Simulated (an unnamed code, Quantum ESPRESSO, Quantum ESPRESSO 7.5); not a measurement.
# STM maps of 1T-NbSSe, 1 layer

Aim: filled- and empty-state images of 1T-NbSSe, 1 layer in the Tersoff-Hamann picture.

Main program and level: Quantum ESPRESSO 7.5; plane-wave DFT, PBEsol, GBRV ultrasoft pseudopotentials (geometry and cross-check by the unnamed code with PAW datasets; geometry under PBE).

### Step 1. The starting structure

The cell holds 3 atoms: 1 Se, 1 Nb and 1 S. Its edges and angles: a = 3.405 Å, b = 3.405 Å, c = 19.463 Å, α = 90.0°, β = 90.0°, γ = 120.0°. It derives from NbSSe. Vacuum lies along c.

This sheet is a model structure: its symmetry is held, and its stability is not tested here.

### Step 2. Relaxation with the unnamed code

The geometry comes first, from a plane-wave PAW code, so that the later runs on this slab share one structure.

File input.yaml:

```yaml
crystal:
  lattice:
    - [3.405, 0.0, 0.0]
    - [-1.7025, 2.9488164999, 0.0]
    - [0.0, 0.0, 19.4627737684]
  atoms:
    - { symbol: Se, position: [0.6666666667, 0.3333333333, 0.4110411031] }
    - { symbol: Nb, position: [0.0, 0.0, 0.505833503], spin: 1.0 }
    - { symbol: S, position: [0.3333333333, 0.6666666667, 0.5889588969] }
magnetization:
  spin_polarized: true
kpoints:
  mp_grid: { grid: [12, 12, 1] }
hamiltonian:
  xc: pbe
scf:
  occupations: { method: fermi_dirac, width: 0.05 }
  convergence: { dr2_threshold: 1.0e-08 }
relax:
  f_tol: 0.02
output:
  write_potential: true
  write_density: true
  volumetric_format: npy
```

Run with:

```
$ dft run input.yaml --threads 4 --pin off --max-ram 8192MiB --backend cpu --events-out ev --progress --plain --runs-dir out
```

Numbers of over 12 decimals in the logs are rounded to 6 here.

What it wrote:

```text
Engine: dft, aarch64-unknown-linux-gnu
Pseudopotentials: kind: paw
Pseudopotential: Se, paw, valence charge 16, recommended cutoff 420 eV (normal), Se.paw
Pseudopotential: Nb, paw, valence charge 13, recommended cutoff 420 eV (normal), Nb.paw
Pseudopotential: S, paw, valence charge 6, recommended cutoff 420 eV (normal), S.paw
Functional definition: PBE
  parameter kappa = 0.804
  parameter beta = 0.066725
  exchange = pbe_x(kappa = kappa, mu = beta*pi^2/3)
  correlation = pbe_c(beta = beta)
Crystal: 3 atoms, lattice volume = 195.420 Å³
Basis set: ecut = 420 eV, 3821 PW (Γ), exchange–correlation on 48×48×270 points (8 copies of the dense FFT grid, shifted against one another)
Bands: 22, of which v1, the nominal top of the filled ones, is band 18 counted from 1 (17 counted from 0)
Symmetry: 6 space group operations
Space group: P3m1 (ITA 156), of the structure as read, at distance tolerance 5.8e-5 Å
Magnetic group: BNS 156.49 (UNI 1279), of the structure as read, at distance tolerance 5.8e-5 Å
k-points: 19 of 144 (time reversal used)
Non-local potential: Se, projectors of the file, l = 0: 2, l = 1: 2, l = 2: 3, l = 3: 1
Non-local potential: Nb, projectors of the file, l = 0: 3, l = 1: 2, l = 2: 2, l = 3: 1
Non-local potential: S, projectors of the file, l = 0: 2, l = 1: 2, l = 2: 2
PAW form: soft (Blöchl's): semilocal exchange-correlation on the pseudo side does not see the compensation charge
PAW one-centre angular grid: Se, 590 points (default); XC on 64 Gauss nodes
PAW one-centre angular grid: Nb, 590 points (default); XC on 64 Gauss nodes
PAW one-centre angular grid: S, 110 points (default); XC on 64 Gauss nodes
Initial density: superposition of atomic densities (neutral atoms: chi_scale 0, normalization atom)
Starting moments: Σ|m| = 1 μB on 1 of 3 sites
Initial wavefunctions: pseudopotential atomic-orbital guess
Functional: x = pbe(κ = 0.804, μ = 0.219515), c = pbe(β = 0.066725)
SCF iter   1: F=—  HF=-10926.364157 eV  |F-HF|=—  |Δ(HF+E_count)|=         —  Δρ=2.04e-2 (↑2.04e-2 ↓1.56e-2)  dr2=4.25e0  dr2_m=3.77e-2  M=0.507 μB ∫|m|=0.685 μB  β_m=0.30  ethr=3.10e-3  ⟨swp⟩=9.0  Hψ=4660  notcnv=0
Mixer restart at iter 1: flushing history
preconditioner: auto → LDOS  [metal: Δε(μ)=0.021 eV  Ē_g=7.961 eV  σ=0.050 eV  W_gap=0.10  n_scr=12 (ndim 8)  ℏωp=11.0 eV  f_vac=0.634  D(μ)=1.95/eV (n_scr^D=8)]
spin=Collinear: LDOS preconditioning applied to the charge; magnetization (m = ρ↑ − ρ↓) channel mixes plain (no charge-response kernel on spin).
SCF iter   2: F=—  HF=-10925.989133 eV  |F-HF|=—  |Δ(HF+E_count)|=   3.75e-1  Δρ=1.29e-2 (↑1.29e-2 ↓9.72e-3)  dr2=1.56e0  dr2_m=2.05e-2  M=0.459 μB ∫|m|=0.649 μB  β_m=0.50  ethr=3.10e-3  ⟨swp⟩=2.1  Hψ=1554  notcnv=0  defer=1
SCF iter   3: F=—  HF=-10925.988188 eV  |F-HF|=—  |Δ(HF+E_count)|=   9.45e-4  Δρ=3.29e-3 (↑3.29e-3 ↓3.08e-3)  dr2=4.14e-2  dr2_m=3.87e-3  M=0.352 μB ∫|m|=0.539 μB  β_m=0.64  ethr=3.10e-3  ⟨swp⟩=2.9  Hψ=1566  notcnv=0  defer=1
SCF iter   4: F=—  HF=-10926.030777 eV  |F-HF|=—  |Δ(HF+E_count)|=         —  Δρ=2.49e-3 (↑2.49e-3 ↓2.23e-3)  dr2=1.56e-3  dr2_m=9.62e-3  M=0.188 μB ∫|m|=0.298 μB  β_m=0.64  ethr=1.18e-4  ⟨swp⟩=2.4  Hψ=1531  notcnv=0
SCF iter   5: F=—  HF=-10926.032041 eV  |F-HF|=—  |Δ(HF+E_count)|=   1.26e-3  Δρ=1.36e-3 (↑1.35e-3 ↓1.36e-3)  dr2=5.64e-5  dr2_m=3.24e-3  M=0.147 μB ∫|m|=0.224 μB  β_m=0.82  ethr=4.47e-6  ⟨swp⟩=2.2  Hψ=1542  notcnv=0
SCF iter   6: F=—  HF=-10926.033801 eV  |F-HF|=—  |Δ(HF+E_count)|=   1.76e-3  Δρ=4.56e-4 (↑3.76e-4 ↓4.56e-4)  dr2=1.36e-4  dr2_m=2.98e-4  M=0.070 μB ∫|m|=0.097 μB  β_m=0.91  ethr=1.61e-7  ⟨swp⟩=4.1  Hψ=2304  notcnv=0
SCF iter   7: F=—  HF=-10926.034165 eV  |F-HF|=—  |Δ(HF+E_count)|=   3.63e-4  Δρ=2.04e-4 (↑2.04e-4 ↓1.92e-4)  dr2=2.53e-5  dr2_m=6.89e-5  M=0.035 μB ∫|m|=0.046 μB  β_m=0.95  ethr=1.61e-7  ⟨swp⟩=3.1  Hψ=1772  notcnv=0
SCF iter   8: F=—  HF=-10926.034274 eV  |F-HF|=—  |Δ(HF+E_count)|=   1.09e-4  Δρ=5.54e-5 (↑5.54e-5 ↓4.90e-5)  dr2=8.79e-6  dr2_m=3.95e-6  M=0.006 μB ∫|m|=0.006 μB  β_m=0.98  ethr=7.24e-8  ⟨swp⟩=3.0  Hψ=1748  notcnv=0
SCF iter   9: F=—  HF=-10926.034279 eV  |F-HF|=—  |Δ(HF+E_count)|=   5.47e-6  Δρ=2.08e-5 (↑1.85e-5 ↓2.08e-5)  dr2=5.57e-7  dr2_m=6.11e-7  M=-0.001 μB ∫|m|=0.002 μB  β_m=0.98  ethr=2.51e-8  ⟨swp⟩=2.0  Hψ=1517  notcnv=0
SCF iter  10: F=—  HF=-10926.034280 eV  |F-HF|=—  |Δ(HF+E_count)|=   5.28e-7  Δρ=7.35e-6 (↑7.35e-6 ↓4.37e-6)  dr2=1.22e-7  dr2_m=4.70e-8  M=-0.001 μB ∫|m|=0.001 μB  β_m=0.84  ethr=1.59e-9  ⟨swp⟩=2.9  Hψ=1657  notcnv=0
SCF iter  11: F=—  HF=-10926.034280 eV  |F-HF|=—  |Δ(HF+E_count)|=   1.03e-8  Δρ=2.69e-6 (↑2.69e-6 ↓1.81e-6)  dr2=9.30e-9  dr2_m=8.20e-9  M=-0.000 μB ∫|m|=0.000 μB  β_m=0.80  ethr=3.50e-10  ⟨swp⟩=2.2  Hψ=1500  notcnv=0
SCF iter  12: F=—  HF=-10926.034280 eV  |F-HF|=—  |Δ(HF+E_count)|=   1.75e-8  Δρ=7.14e-7 (↑6.83e-7 ↓7.14e-7)  dr2=1.77e-9  dr2_m=6.48e-10  M=-0.000 μB ∫|m|=0.000 μB  β_m=0.72  ethr=2.66e-11  ⟨swp⟩=2.8  Hψ=1646  notcnv=0
SCF iter  13: F=—  HF=-10926.034280 eV  |F-HF|=—  |Δ(HF+E_count)|=   2.39e-9  Δρ=1.36e-7 (↑1.15e-7 ↓1.36e-7)  dr2=4.83e-11  dr2_m=2.02e-11  M=0.000 μB ∫|m|=0.000 μB  β_m=0.78  ethr=5.06e-12  ⟨swp⟩=2.6  Hψ=1597  notcnv=0
SCF iter  14: F=-10926.034280 eV  HF=-10926.034280 eV  |F-HF|=6.55e-11  |Δ(HF+E_count)|=  3.18e-10  Δρ=3.87e-8 (↑3.27e-8 ↓3.87e-8)  dr2=7.86e-12  dr2_m=1.07e-12  M=0.000 μB ∫|m|=0.000 μB  ethr=1.00e-12  ⟨swp⟩=5.1  Hψ=4349  notcnv=0
WARN: the starting moments were not kept: the SCF closed with an absolute magnetisation of 5.1e-6 μB, where they sum to 1 μB in size (1 site). That is at most 0.1 of that sum. Measured as dr2_m measures the in/out step, that magnetisation stands 4.3e-12 eV from none, at or under the dr2_threshold of 1.0e-8 eV: it is no larger than a step whose dr2_m would equal this threshold. The system may hold no moment; this SCF  [...]
SCF 1 converged in 14 iterations: F = -10926.034280 eV  dr2 = 7.86e-12
  greatest PAW one-centre occupation: 1.000 electrons in one spin orbital (limit 2), on the Se atom at site 0 (counted from 0), in its partial waves of l = 2
relax step   1: F+E_penalty+E_count = -10926.03427964 eV  Δ(F+E_penalty+E_count) = +0.000e0 eV  max|allowed force component| = 1.409e0 eV/Å  Δτ_max = 0.0000 Å  (14 SCF iters, accepted)
Initial density: handed on by an earlier stage of this run
Starting moments: Σ|m| = 1 μB on 1 of 3 sites; this step starts from the density that it was given
Initial wavefunctions: those handed on with the density
iter 1 solved again at ethr=2.11e-4 eV; its pass at ethr=3.10e-3 eV (dr2=7.38e-2 eV) is discarded
[...]
SCF iter   5: F=—  HF=-10926.195134 eV  |F-HF|=—  |Δ(HF+E_count)|=   1.29e-5  Δρ=1.11e-5 (↑1.07e-5 ↓1.11e-5)  dr2=5.56e-7  dr2_m=3.25e-8  M=-0.000 μB ∫|m|=0.000 μB  β_m=0.77  ethr=1.64e-8  ⟨swp⟩=2.9  Hψ=1812  notcnv=0
SCF iter   6: F=—  HF=-10926.195135 eV  |F-HF|=—  |Δ(HF+E_count)|=   1.40e-6  Δρ=3.76e-6 (↑3.60e-6 ↓3.76e-6)  dr2=6.41e-8  dr2_m=6.10e-9  M=-0.000 μB ∫|m|=0.000 μB  β_m=0.76  ethr=1.59e-9  ⟨swp⟩=2.2  Hψ=1262  notcnv=0
SCF iter   7: F=—  HF=-10926.195135 eV  |F-HF|=—  |Δ(HF+E_count)|=   9.29e-8  Δρ=1.49e-6 (↑1.13e-6 ↓1.49e-6)  dr2=8.37e-9  dr2_m=1.91e-9  M=-0.000 μB ∫|m|=0.000 μB  β_m=0.79  ethr=1.83e-10  ⟨swp⟩=2.0  Hψ=1325  notcnv=0
iter 8 did not close the SCF: its close was put off for a magnetic moment that had not settled (scf_convergence_deferred on its scf_iter line)
SCF iter   8: F=-10926.195135 eV  HF=-10926.195135 eV  |F-HF|=2.04e-9  |Δ(HF+E_count)|=   2.89e-8  Δρ=5.09e-7 (↑3.73e-7 ↓5.09e-7)  dr2=7.59e-10  dr2_m=2.63e-10  M=-0.000 μB ∫|m|=0.000 μB  β_m=0.82  ethr=2.39e-11  ⟨swp⟩=6.6  Hψ=5224  notcnv=0
iter 9 did not close the SCF: its close was put off for a magnetic moment that had not settled (scf_convergence_deferred on its scf_iter line)
SCF iter   9: F=-10926.195135 eV  HF=-10926.195135 eV  |F-HF|=1.10e-9  |Δ(HF+E_count)|=   1.84e-9  Δρ=2.35e-7 (↑2.35e-7 ↓1.89e-7)  dr2=1.06e-10  dr2_m=6.64e-11  M=-0.000 μB ∫|m|=0.000 μB  β_m=0.91  ethr=2.17e-12  ⟨swp⟩=5.9  Hψ=4839  notcnv=0
SCF iter  10: F=-10926.195135 eV  HF=-10926.195135 eV  |F-HF|=1.38e-10  |Δ(HF+E_count)|=   1.17e-9  Δρ=9.43e-8 (↑9.43e-8 ↓7.19e-8)  dr2=1.79e-11  dr2_m=1.04e-11  M=-0.000 μB ∫|m|=0.000 μB  ethr=1.00e-12  ⟨swp⟩=5.1  Hψ=4412  notcnv=0
the starting moments were not kept: the SCF closed with an absolute magnetisation of 2.1e-5 μB, where they sum to 1 μB in size (1 site). That is at most 0.1 of that sum. Measured as dr2_m measures the in/out step, that magnetisation stands 6.6e-11 eV from none, at or under the dr2_threshold of 1.0e-8 eV: it is no larger than a step whose dr2_m would equal this threshold.
SCF 3 converged in 10 iterations: F = -10926.195135 eV  dr2 = 1.79e-11
relax step   3: F+E_penalty+E_count = -10926.19513515 eV  Δ(F+E_penalty+E_count) = -6.590e-2 eV  max|allowed force component| = 3.571e-1 eV/Å  Δτ_max = 0.0652 Å  (10 SCF iters, accepted)
[...]
relax step   4: F+E_penalty+E_count = -10926.20040153 eV  Δ(F+E_penalty+E_count) = -5.266e-3 eV  max|allowed force component| = 3.295e-2 eV/Å  Δτ_max = 0.0199 Å  (7 SCF iters, accepted)
SCF iter   1: F=—  HF=-10926.200471 eV  |F-HF|=—  |Δ(HF+E_count)|=         —  Δρ=3.59e-5 (↑3.59e-5 ↓2.78e-5)  dr2=3.08e-6  dr2_m=8.10e-7  M=-0.000 μB ∫|m|=0.000 μB  β_m=0.65  ethr=1.11e-7  ⟨swp⟩=2.3  Hψ=1921  notcnv=0
preconditioner: auto → LDOS  [metal: Δε(μ)=0.058 eV  Ē_g=7.852 eV  σ=0.050 eV  W_gap=0.27  n_scr=10 (ndim 8)  ℏωp=11.0 eV  f_vac=0.657  D(μ)=1.99/eV (n_scr^D=8)]
spin=Collinear: LDOS preconditioning applied to the charge; magnetization (m = ρ↑ − ρ↓) channel mixes plain (no charge-response kernel on spin).
SCF iter   2: F=—  HF=-10926.200433 eV  |F-HF|=—  |Δ(HF+E_count)|=   3.76e-5  Δρ=1.36e-5 (↑1.09e-5 ↓1.36e-5)  dr2=2.01e-7  dr2_m=1.44e-7  M=-0.000 μB ∫|m|=0.000 μB  β_m=0.54  ethr=8.79e-9  ⟨swp⟩=2.7  Hψ=1927  notcnv=0
SCF iter   3: F=—  HF=-10926.200434 eV  |F-HF|=—  |Δ(HF+E_count)|=   2.19e-7  Δρ=4.71e-6 (↑4.26e-6 ↓4.71e-6)  dr2=2.51e-8  dr2_m=2.29e-8  M=-0.000 μB ∫|m|=0.000 μB  β_m=0.62  ethr=5.73e-10  ⟨swp⟩=2.1  Hψ=1406  notcnv=0
iter 4 did not close the SCF: its close was put off for a magnetic moment that had not settled (scf_convergence_deferred on its scf_iter line)
SCF iter   4: F=-10926.200434 eV  HF=-10926.200434 eV  |F-HF|=9.93e-9  |Δ(HF+E_count)|=   7.95e-8  Δρ=8.02e-7 (↑7.63e-7 ↓8.02e-7)  dr2=2.37e-9  dr2_m=5.55e-10  M=-0.000 μB ∫|m|=0.000 μB  β_m=0.68  ethr=2.86e-11  ⟨swp⟩=7.1  Hψ=5578  notcnv=0
SCF iter   5: F=-10926.200434 eV  HF=-10926.200434 eV  |F-HF|=1.09e-9  |Δ(HF+E_count)|=   1.01e-8  Δρ=2.06e-7 (↑1.76e-7 ↓2.06e-7)  dr2=2.46e-10  dr2_m=2.42e-11  M=-0.000 μB ∫|m|=0.000 μB  ethr=6.76e-12  ⟨swp⟩=6.0  Hψ=4810  notcnv=0
the starting moments were not kept: the SCF closed with an absolute magnetisation of 6.1e-6 μB, where they sum to 1 μB in size (1 site). That is at most 0.1 of that sum. Measured as dr2_m measures the in/out step, that magnetisation stands 4.8e-12 eV from none, at or under the dr2_threshold of 1.0e-8 eV: it is no larger than a step whose dr2_m would equal this threshold.
SCF 5 converged in 5 iterations: F = -10926.200434 eV  dr2 = 2.46e-10
relax step   5: F+E_penalty+E_count = -10926.20043365 eV  Δ(F+E_penalty+E_count) = -3.213e-5 eV  max|allowed force component| = 1.776e-3 eV/Å  Δτ_max = 0.0011 Å  (5 SCF iters, accepted)
NSCF: frozen V_eff on 19 k-points
the band table was solved once a step of the walk had ended and its energy, with any forces and stress, was formed, with the checks that follow a solve (4622 applications of the Hamiltonian). They found nothing against the state; the energy, forces and stress were not computed again (output.eigenvalues in the input reference)
WARN: The input density's exchange-correlation potential varies sharply where the density is thin. Do not read a vacuum level from v_tot or v_xc, or from such a field of the output density. On a cell that repeats whose density bears no net charge and no dipole along the vacuum's axis use v_es (v_loc + v_h of the components); under efield.dipole_correction with no amplitude use v_es + v_field, which holds any external [...]
SCF converged after 5 iterations
Magnetization: -0.0000 μB (17.5000 up, 17.5000 down)
Absolute magnetization: 0.0000 μB (∫|ρ↑−ρ↓|, with the PAW one-centre terms)
Spin contamination: 0.0000 ħ² per cell (⟨S²⟩ above its minimum at these occupations)
Per-site moments (μB) at R_I (Å): [(8.625365797869592e-7, 1.077583), (-2.4323749296005605e-6, 1.022262), (-6.039846794512522e-7, 1.022262)]
Free energy (F): -10926.200434 eV
Harris-Foulkes:  -10926.200434 eV  (|F-HF|=1.09e-9)
Internal energy: -10926.183946 eV  (E = F + TS)
E sigma→0 (E₀):  -10926.192190 eV
Entropy (-TS):   -0.016488 eV (-5.496 meV/atom)
Fermi energy:    -0.069404 eV
--- Per-component energies (eV) ---
  E_band       = -874.164589
  E_kinetic    = 618.719460
  E_local      = -24412.015810  (includes V_loc(G=0)·N_el)
  E_nonlocal   = -448.625981
  E_hartree    = 11829.533276
  E_xc         = -376.879109
  E_vxc        = -398.553456  (∫ρ·V_xc dr)
  E_paw        = -5584.479775  (= ΣΔE_a)
  E_vpaw       = 107.245382  (= ΣTr[D̂ρ^β])
  E_aug_tail   = -0.000581  (compensation charges beyond the density's cutoff)
  E_ewald      = 7447.564574
  E_smearing   = -0.016488  (= −TS)
  E_closure    = -0.000000  (closes the sum)
  Σ components = -10926.200434   (vs F -10926.200434, Δ=0.00e0)
--- Forces (eV/Å), atoms counted from 1 ---
  atom   1  Se     0.00000000     0.00000000    -0.00177646
  atom   2  Nb     0.00000000     0.00000000     0.00159442
  atom   3  S      0.00000000    -0.00000000     0.00018088
  max |Σ_I F_I| component: 1.15e-6 eV/Å
--- Band table (eV; the first three rows and the last of 38) ---
  k-point 0 ↑: bands = [... 14 lower, -2.4787, -0.1043, -0.1043, -0.0249, -0.0249, 0.1398, 3.6461, 3.6461]
  k-point 1 ↑: bands = [... 14 lower, -2.1824, -1.0506, -0.6898, 0.0157, 0.5635, 0.5927, 3.2641, 3.5964]
  k-point 2 ↑: bands = [... 14 lower, -2.3901, -1.8208, -1.1827, -0.1789, 0.9497, 1.0616, 2.8370, 3.5435]
  k-point 18 ↓: bands = [... 14 lower, -3.3356, -3.2613, -3.1554, 1.2171, 1.2245, 1.3022, 3.6631, 3.8084]
--- Relaxed structure (5 steps of the walk, 5 accepted, 0 SCFs on fresh bases) ---
  F+E_penalty+E_count = -10926.20043365 eV   max|allowed force component| = 1.776e-3 eV/Å
  atoms:
    - { symbol: Se, position: [0.666667, 0.333333, 0.417174] }
    - { symbol: Nb, position: [-1.9652680964162752e-19, 0, 0.505565] }
    - { symbol: S, position: [0.333333, 0.666667, 0.583094] }
```

Run time: 18 s. Hardware: 4 threads of Arm Neoverse V2, shared host; peak memory 0.57 GiB.

Step by step:

```
step  energy less that of the first step (eV)  largest force component (eV/Å)
   1                                   0.0000                          1.4089
   2                                  -0.0950                          1.3479
   3                                  -0.1609                          0.3571
   4                                  -0.1661                          0.0330
   5                                  -0.1662                          0.0018
```

Forces are held to the 6 operations that the run works with; a distortion that breaks them can't arise in this run.

The atoms that moved most (Å):

```
atom     dx     dy      dz  length
 Se1  0.000  0.000   0.119   0.119
  S3  0.000  0.000  -0.114   0.114
 Nb2  0.000  0.000  -0.005   0.005
```

Final coordinates:

```xyz
3
Lattice="3.4050 0.0000 0.0000 -1.7025 2.9488 0.0000 0.0000 0.0000 19.4628" Properties=species:S:1:pos:R:3
Se    1.7025    0.9829    8.1194
Nb    0.0000    0.0000    9.8397
S     0.0000    1.9659   11.3486
```

The relaxation lowers the energy by 55 meV an atom.

This step gave:

```
free energy             : -10926.2004 eV
energy at zero smearing : -10926.1922 eV
smearing term TS        : 0.01649 eV
Fermi energy            : -0.06940 eV
symmetry operations     : 6
```

(Continued in part 2 of 4.)

[Logs are printed without paths, hosts, clocks, repeated set-up lines and the standing remarks that a program may print on its own settings, such as how far it seeks lower states.]

[Hosts, paths, dates, database ids (printed as entryN), source tags and the programs' standing remarks are cut or masked in the printed files.]

[Maps of the electrostatic potential energy from the unnamed code leave out the sawtooth potential of an applied field or a dipole correction, so their vacuum need not be flat; planar profiles and work functions include it.]
